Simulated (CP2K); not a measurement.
**Inner-shell spectrum of cyanoacetylene**

Wanted: line positions and strengths at the C K and N K edges of cyanoacetylene.

Calculated with CP2K 2026.2; linear-response TDDFT with core-valence separation, all-electron GAPW.

### Step 1. Starting point

Bond lengths: C1–C2 1.201 Å, C2–C3 1.544 Å, C3–N4 1.160 Å, C1–H5 1.065 Å. Angles: C1–C2–C3 180.0°, C2–C1–H5 180.0°, C2–C3–N4 180.0°.

### Step 2. Geometry

The start structure is a rough guess, built from the bonding pattern.

Input file run.inp:

```
&GLOBAL
  PROJECT mol
  RUN_TYPE GEO_OPT
  PRINT_LEVEL LOW
  PREFERRED_DIAG_LIBRARY SCALAPACK
&END GLOBAL
&MOTION
  &GEO_OPT
    OPTIMIZER BFGS
    MAX_ITER 60
    MAX_FORCE 6.0E-4
    MAX_DR 6.0E-3
    RMS_DR 3.0E-3
  &END GEO_OPT
&END MOTION
&FORCE_EVAL
  &DFT
    BASIS_SET_FILE_NAME BASIS_MOLOPT_UZH
    POTENTIAL_FILE_NAME POTENTIAL_UZH
    CHARGE 0
    &MGRID
      CUTOFF 320
      REL_CUTOFF 40
    &END MGRID
    &SCF
      EPS_SCF 1.0E-6
      MAX_SCF 60
    &END SCF
    &XC
      &XC_FUNCTIONAL PBE
      &END XC_FUNCTIONAL
    &END XC
  &END DFT
  &SUBSYS
    &CELL
      ABC 12 12 12
      PERIODIC XYZ
    &END CELL
    &TOPOLOGY
      &CENTER_COORDINATES
      &END CENTER_COORDINATES
    &END TOPOLOGY
    &COORD
      C    -1.344800   -0.180400   -0.026100
      C    -0.154800   -0.020800   -0.003000
      C     1.375300    0.184500    0.026700
      N     2.524900    0.338800    0.049100
      H    -2.400500   -0.322100   -0.046700
    &END COORD
    &KIND C
      BASIS_SET TZV2P-MOLOPT-PBE-GTH-q4
      POTENTIAL GTH-PBE-q4
    &END KIND
    &KIND N
      BASIS_SET TZV2P-MOLOPT-PBE-GTH-q5
      POTENTIAL GTH-PBE-q5
    &END KIND
    &KIND H
      BASIS_SET TZV2P-MOLOPT-PBE-GTH-q1
      POTENTIAL GTH-PBE-q1
    &END KIND
  &END SUBSYS
&END FORCE_EVAL
```

Run with:

```
> OMP_NUM_THREADS=2 cp2k.psmp -i run.inp -o run.out
```

Numbers of over 12 decimals in the logs are rounded to 6 here.

What it wrote:

```text
 [... set-up and first SCF ...]
    21 DIIS/Diag.  0.80E-06    0.6     0.00000048       -27.4718742266 -3.20E-13
  *** SCF run converged in    21 steps ***
  Electronic density on regular grids:        -18.0000000000        0.0000000000
  Core density on regular grids:               17.9999999987       -0.0000000013
  Total charge density on r-space grids:       -0.0000000012
  Total charge density g-space grids:          -0.0000000012
  Overlap energy of the core charge distribution:               2.20672e-05
[...]
Total charge density on r-space grids:       -0.0000000012
  Total charge density g-space grids:          -0.0000000012
  Overlap energy of the core charge distribution:               1.70609e-05
  Self energy of the core charge distribution:                -66.248965
  Core Hamiltonian energy:                                     19.884965
  Hartree energy:                                              26.757527
  Exchange-correlation energy:                                 -7.884787
  Total energy:                                               -27.491243
 ENERGY| Total FORCE_EVAL ( QS ) energy [hartree]            -27.491243
```

It took 95 s on 2 threads of Arm Neoverse V2, shared host; peak memory 0.97 GiB.

The optimisation converged. Bond lengths (Å): C1–C2 1.215, C2–C3 1.368, C3–N4 1.172, C–H 1.071.

### Step 3. C K edge, PBEh(45%), aug-cc-pVTZ

One atom of each bonding pattern is excited: C1 (bonded to C and H), C2 (bonded to 2 C) and C3 (bonded to C and N).

Input file run.inp:

```
&GLOBAL
  PROJECT mol
  RUN_TYPE ENERGY
  PRINT_LEVEL LOW
  PREFERRED_DIAG_LIBRARY SCALAPACK
&END GLOBAL
&FORCE_EVAL
  &DFT
    BASIS_SET_FILE_NAME EMSL_BASIS_SETS
    POTENTIAL_FILE_NAME POTENTIAL
    AUTO_BASIS RI_XAS MEDIUM
    CHARGE 0
    &MGRID
      CUTOFF 300
      REL_CUTOFF 50
      NGRIDS 5
    &END MGRID
    &QS
      METHOD GAPW
    &END QS
    &POISSON
      PERIODIC NONE
      PSOLVER WAVELET
    &END POISSON
    &SCF
      SCF_GUESS ATOMIC
      EPS_SCF 1.0E-07
      MAX_SCF 60
    &END SCF
    &XC
      &XC_FUNCTIONAL
        &HYB_GGA_XC_PBEH
          _BETA 0.45
        &END HYB_GGA_XC_PBEH
      &END XC_FUNCTIONAL
      &HF
        FRACTION 0.45
        &MEMORY
          MAX_MEMORY 3600
        &END MEMORY
      &END HF
    &END XC
    &XAS_TDP
      &DONOR_STATES
        DEFINE_EXCITED BY_INDEX
        ATOM_LIST 1 2 3
        STATE_TYPES 1s 1s 1s
        N_SEARCH 4
        LOCALIZE
      &END DONOR_STATES
      TAMM_DANCOFF T
      N_EXCITED 30
      GRID C 150 200
      &KERNEL
        RI_REGION 3
        &XC_FUNCTIONAL
          &HYB_GGA_XC_PBEH
            _BETA 0.45
          &END HYB_GGA_XC_PBEH
        &END XC_FUNCTIONAL
        &EXACT_EXCHANGE
          FRACTION 0.45
        &END EXACT_EXCHANGE
      &END KERNEL
    &END XAS_TDP
    &LOCALIZE
    &END LOCALIZE
  &END DFT
  &SUBSYS
    &CELL
      ABC 13 13 13
      PERIODIC NONE
    &END CELL
    &TOPOLOGY
      &CENTER_COORDINATES
      &END CENTER_COORDINATES
    &END TOPOLOGY
    &COORD
      C    -1.285009   -0.170604   -0.026013
      C    -0.080083   -0.013623   -0.001026
      C     1.275749    0.167381    0.026289
      N     2.436398    0.325073    0.047373
      H    -2.347055   -0.308227   -0.046623
    &END COORD
    &KIND C
      BASIS_SET aug-cc-pVTZ
      POTENTIAL ALL
    &END KIND
    &KIND N
      BASIS_SET aug-cc-pVTZ
      POTENTIAL ALL
    &END KIND
    &KIND H
      BASIS_SET aug-cc-pVTZ
      POTENTIAL ALL
    &END KIND
  &END SUBSYS
&END FORCE_EVAL
```

What it wrote:

```text
[banner, memory and clock lines left out]
 [... set-up lines ...]
 [... banner ...]
 TOTAL NUMBERS AND MAXIMUM NUMBERS
  Total number of            - Atomic kinds:                                   3
                             - Atoms:                                          5
                             - Shell sets:                                    61
                             - Shells:                                        65
                             - Primitive Cartesian functions:                 99
                             - Cartesian basis functions:                    245
                             - Spherical basis functions:                    207
  Maximum angular momentum of the orbital basis functions:                     3
 SCF PARAMETERS         Density guess:                                    ATOMIC
                        max_scf:                                              60
                        max_scf_history:                                       0
                        max_diis:                                              4
                        eps_scf:                                        1.00E-07
                        eps_scf_history:                                0.00E+00
                        eps_diis:                                       1.00E-01
                        eps_eigval:                                     1.00E-05
                        level_shift [a.u.]:                             0.000000
                        Mixing method:                           DIRECT_P_MIXING
                        No outer SCF
 Extrapolation method: initial_guess
 Number of electrons:                                                         26
 Number of occupied orbitals:                                                 13
 Number of molecular orbitals:                                                13
 Number of orbital functions:                                                207
 Number of independent orbital functions:                                    207
 SCF WAVEFUNCTION OPTIMIZATION
  Step     Update method      Time    Convergence         Total energy    Change
     1 P_Mix/Diag. 0.40E+00   13.2     2.14413905      -170.1623963588 -1.70E+02
     2 P_Mix/Diag. 0.40E+00    2.3     1.15609448      -169.7583189859  4.04E-01
     3 P_Mix/Diag. 0.40E+00    2.3     0.70146579      -169.5829418208  1.75E-01
     4 P_Mix/Diag. 0.40E+00    2.3     0.40634722      -169.5033536324  7.96E-02
     5 P_Mix/Diag. 0.40E+00    2.2     0.24196913      -169.4652112494  3.81E-02
     6 P_Mix/Diag. 0.40E+00    2.2     0.14266272      -169.4459217263  1.93E-02
     7 P_Mix/Diag. 0.40E+00    2.2     0.08443506      -169.4356970078  1.02E-02
     8 DIIS/Diag.  0.30E-02    2.3     0.04878512      -169.4300709632  5.63E-03
     9 DIIS/Diag.  0.38E-03    2.3     0.00085662      -169.4224190645  7.65E-03
    10 DIIS/Diag.  0.23E-03    2.2     0.00026084      -169.4224192523 -1.88E-07
    11 DIIS/Diag.  0.21E-03    2.3     0.00014271      -169.4224192579 -5.62E-09
    12 DIIS/Diag.  0.56E-04    2.2     0.00002847      -169.4224192741 -1.62E-08
    13 DIIS/Diag.  0.11E-04    2.2     0.00000364      -169.4224192755 -1.40E-09
    14 DIIS/Diag.  0.75E-05    2.2     0.00000113      -169.4224192756 -3.91E-11
    15 DIIS/Diag.  0.11E-05    2.2     0.00000074      -169.4224192756 -2.22E-11
    16 DIIS/Diag.  0.38E-06    2.2     0.00000011      -169.4224192756 -6.54E-13
    17 DIIS/Diag.  0.23E-06    2.2     0.00000004      -169.4224192756 -5.68E-14
  *** SCF run converged in    17 steps ***
  Electronic density on regular grids:        -18.7999720984        7.2000279016
  Core density on regular grids:               26.0000000000       -0.0000000000
  Hard and soft densities (Lebedev):         -138.2684665819     -131.0684399504
  Total Rho_soft + Rho1_hard - Rho1_soft      -25.9999987299
  Total charge density (r-space):               0.0000012701
  Total Rho_soft + Rho0_soft (g-space):         0.0000012347
  Overlap energy of the core charge distribution:               7.38216e-05
  Self energy of the core charge distribution:               -136.548291
  Core Hamiltonian energy:                                    -29.355183
  Hartree energy:                                              53.033758
  Exchange-correlation energy:                                 -4.968835
  Hartree-Fock Exchange energy:                               -10.050845
  GAPW| Exc from hard and soft atomic rho1:                    -8.146246
  GAPW| local Eh = 1 center integrals:                        -33.386852
  Total energy:                                              -169.422419
  !===========================================================================!
  !                              XAS TDP                                      !
  !    Starting TDDFPT driven X-rays absorption spectroscopy calculations     !
  !===========================================================================!
  # Create and initialize the XAS_TDP environment
 LOCALIZE| The spread relative to a set of orbitals is computed
 LOCALIZE| Orbitals to be localized: Those with index between          1 and        4
 LOCALIZE| Spread defined by the Berry phase operator
 LOCALIZE| Optimal unitary transformation generated by Jacobi algorithm
  XAS_TDP| Reference calculation: Restricted Closed-Shell Kohn-Sham
  XAS_TDP| Tamm-Dancoff Approximation (TDA): On
  XAS_TDP| Transition Dipole Representation: VELOCITY
  XAS_TDP| EPS_PGF_XAS: 1.0E-05 (= EPS_PGF_ORB)
  XAS_TDP| EPS_FILTER: 1.0E-10
  XAS_TDP| Radial Grid(s) Info: Kind,  na,  nr
                                   C, 150, 200
  XAS_TDP| RI Region's Radius:  3.00 Ang
  XAS_TDP| XC Kernel Functional(s) used for the kernel:
 [... set-up lines ...]
  XAS_TDP| Exact Exchange Kernel: Yes
  EXACT_EXCHANGE| Scale: 0.450
  EXACT_EXCHANGE| Potential : Coulomb
  EXACT_EXCHANGE| EPS_SCREENING: 1.0E-08
  XAS_TDP| Overlap matrix occupation:  1.00
  # Localizing core orbitals for better identification
    Spread Functional     sum_in -w_i ln(|z_in|^2)    sum_in w_i(1-|z_in|^2)
                          sum_in w_i(1-|z_in|^2)/n
    Initial Spread (Berry) :                 3.0496001357        2.9344926706
                                             0.7336231677
    Localization by iterative Jacobi rotation
    Localization  for spin   1 converged in      3 iterations
    Spread Functional     sum_in -w_i ln(|z_in|^2)    sum_in w_i(1-|z_in|^2)
                          sum_in w_i(1-|z_in|^2)/n
    Total Spread (Berry) :                   0.3670167270        0.3666435366
                                             0.0916608842
  # Diagonalize localized MOs wrt the KS matrix in the subspace of each excited
    atom for better donor state identification.
  # Assign the relevant subset of the    4  lowest energy MOs to excited atoms
                    Associated    Associated        Distance to   MO spread (Ang^2)
  Spin  MO index    atom index     atom kind    MO center (Ang)   -w_i ln(|z_ij|^2)
     1         2             3             C          8.370E-05           2.765E-02
     1         3             2             C          8.935E-05           2.764E-02
     1         4             1             C          8.522E-07           2.762E-02
  # Integrating the xc kernel on the atomic grids ...
      Excited atom, natoms in RI_REGION:
                 1                    4
                 2                    5
                 3                    4
  # Computing the RI 3-center Coulomb integrals ...
  # Computing the RI 3-center Exchange integrals for batch    1(/   2) of 2 atoms of kind: C
  # Start of calculations for donor state of type 1s for atom   2 of kind C
    The following localized MO(s) have been associated with the donor state(s)
    based on the overlap with the components of a minimal STO basis:
                                             Spin   MO index     overlap(sum)
                                                1          3          1.00895
    The next best overlap for spin 1 is 0.00000 for MO with index    1
    Mulliken population analysis retricted to the associated MO(s) yields:
                                                  Spin  MO index     charge
                                                     1         3      1.010
    Calculations done:
    First singlet XAS excitation energy (eV):                281.493278
  # Start of calculations for donor state of type 1s for atom   3 of kind C
    The following localized MO(s) have been associated with the donor state(s)
    based on the overlap with the components of a minimal STO basis:
                                             Spin   MO index     overlap(sum)
                                                1          2          1.01402
    The next best overlap for spin 1 is 0.00000 for MO with index    1
    Mulliken population analysis retricted to the associated MO(s) yields:
                                                  Spin  MO index     charge
                                                     1         2      1.016
    Calculations done:
    First singlet XAS excitation energy (eV):                281.651114
  # Computing the RI 3-center Exchange integrals for batch    2(/   2) of 1 atoms of kind: C
  # Start of calculations for donor state of type 1s for atom   1 of kind C
    The following localized MO(s) have been associated with the donor state(s)
    based on the overlap with the components of a minimal STO basis:
                                             Spin   MO index     overlap(sum)
                                                1          4          1.01980
    The next best overlap for spin 1 is 0.00000 for MO with index    1
    Mulliken population analysis retricted to the associated MO(s) yields:
                                                  Spin  MO index     charge
                                                     1         4      1.022
    Calculations done:
    First singlet XAS excitation energy (eV):                281.001103
  !===========================================================================!
  !     End of TDDFPT driven X-rays absorption spectroscopy calculations      !
  !===========================================================================!
 ENERGY| Total FORCE_EVAL ( QS ) energy [hartree]           -169.422419
```

Run time: 65 s. Hardware: 2 threads; peak memory 2.5 GiB; 2 min of CPU time.

207 basis functions. The leading line of an atom is its first one with 35 % of the strongest within 2.5 eV of its lowest line over the strength cut. The first lines with a strength over 0.0015, states within 0.01 eV together:

```
                  atom  energy (eV)  states  strength, one atom
C1 (bonded to C and H)       281.00       2              0.1035
                             284.99       1              0.0096
                             285.77       1              0.0030
                             286.57       2              0.0108
                             288.86       2              0.0096
                             289.40       2              0.0017
                             289.45       1              0.0137
    C2 (bonded to 2 C)       281.49       2              0.0683
                             286.50       2              0.0395
                             287.24       1              0.0139
                             287.58       2              0.0158
                             288.37       2              0.0164
                             288.55       1              0.0087
                             289.54       1              0.0026
C3 (bonded to C and N)       281.65       2              0.0750
                             286.74       1              0.0026
                             286.92       2              0.0631
                             287.34       2              0.0017
                             287.73       1              0.0024
                             288.26       1              0.0084
                             288.90       2              0.0084
```

On this uncorrected scale the thresholds (GW2X ionisation energy less its shift, from the run below) lie at C1 287.6, C2 287.7 and C3 287.9 eV; lines above them are discretised continuum.

Broadened with Gaussians of full width 0.5 eV, alike atoms added (oscillator strength per eV; rows of zeros left out):

| E (eV) | sum | C1 | C2 | C3 |
| --- | --- | --- | --- | --- |
| 280.50 | 0.012 | 0.012 | 0.000 | 0.000 |
| 280.75 | 0.097 | 0.096 | 0.000 | 0.000 |
| 281.00 | 0.204 | 0.195 | 0.009 | 0.001 |
| 281.25 | 0.188 | 0.098 | 0.067 | 0.024 |
| 281.50 | 0.250 | 0.012 | 0.128 | 0.109 |
| 281.75 | 0.188 | 0.000 | 0.062 | 0.126 |
| 282.00 | 0.044 | 0.000 | 0.007 | 0.036 |
| 282.25 | 0.003 | 0.000 | 0.000 | 0.003 |
| 284.50 | 0.001 | 0.001 | 0.000 | 0.000 |
| 284.75 | 0.010 | 0.010 | 0.000 | 0.000 |
| 285.00 | 0.018 | 0.018 | 0.000 | 0.000 |
| 285.25 | 0.009 | 0.009 | 0.000 | 0.000 |
| 285.50 | 0.004 | 0.003 | 0.000 | 0.000 |
| 285.75 | 0.006 | 0.006 | 0.000 | 0.000 |
| 286.00 | 0.008 | 0.004 | 0.005 | 0.000 |
| 286.25 | 0.045 | 0.007 | 0.037 | 0.001 |
| 286.50 | 0.113 | 0.019 | 0.074 | 0.020 |
| 286.75 | 0.146 | 0.014 | 0.040 | 0.092 |
| 287.00 | 0.135 | 0.003 | 0.019 | 0.113 |
| 287.25 | 0.075 | 0.002 | 0.035 | 0.038 |
| 287.50 | 0.049 | 0.002 | 0.040 | 0.008 |
| 287.75 | 0.030 | 0.001 | 0.024 | 0.006 |
| 288.00 | 0.022 | 0.000 | 0.012 | 0.010 |
| 288.25 | 0.050 | 0.001 | 0.033 | 0.016 |
| 288.50 | 0.059 | 0.006 | 0.042 | 0.011 |
| 288.75 | 0.050 | 0.018 | 0.018 | 0.014 |
| 289.00 | 0.037 | 0.019 | 0.003 | 0.015 |
| 289.25 | 0.030 | 0.023 | 0.003 | 0.004 |
| 289.50 | 0.034 | 0.028 | 0.005 | 0.000 |
| 289.75 | 0.014 | 0.010 | 0.003 | 0.000 |
| 290.00 | 0.004 | 0.002 | 0.001 | 0.001 |
| 290.25 | 0.009 | 0.002 | 0.003 | 0.004 |
| 290.50 | 0.011 | 0.003 | 0.003 | 0.005 |
| 290.75 | 0.017 | 0.009 | 0.001 | 0.006 |
| 291.00 | 0.039 | 0.033 | 0.003 | 0.003 |
| 291.25 | 0.038 | 0.032 | 0.005 | 0.001 |
| 291.50 | 0.013 | 0.010 | 0.003 | 0.001 |
| 291.75 | 0.014 | 0.012 | 0.002 | 0.000 |
| 292.00 | 0.044 | 0.034 | 0.010 | 0.000 |
| 292.25 | 0.058 | 0.038 | 0.020 | 0.000 |
| 292.50 | 0.034 | 0.020 | 0.013 | 0.000 |
| 292.75 | 0.015 | 0.004 | 0.009 | 0.002 |
| 293.00 | 0.022 | 0.000 | 0.005 | 0.017 |
| 293.25 | 0.045 | 0.000 | 0.002 | 0.043 |
| 293.50 | 0.032 | 0.001 | 0.004 | 0.027 |

(Part 1 of 2 ends here.)

[Banner, clock and machine lines of the logs are left out without a mark of their own.]

[Logs are printed without paths, hosts, clocks, repeated set-up lines and the standing remarks that a program may print on its own settings, such as how far it seeks lower states.]

[Hosts, paths, dates, database ids (printed as entryN), source tags and the programs' standing remarks are cut or masked in the printed files.]
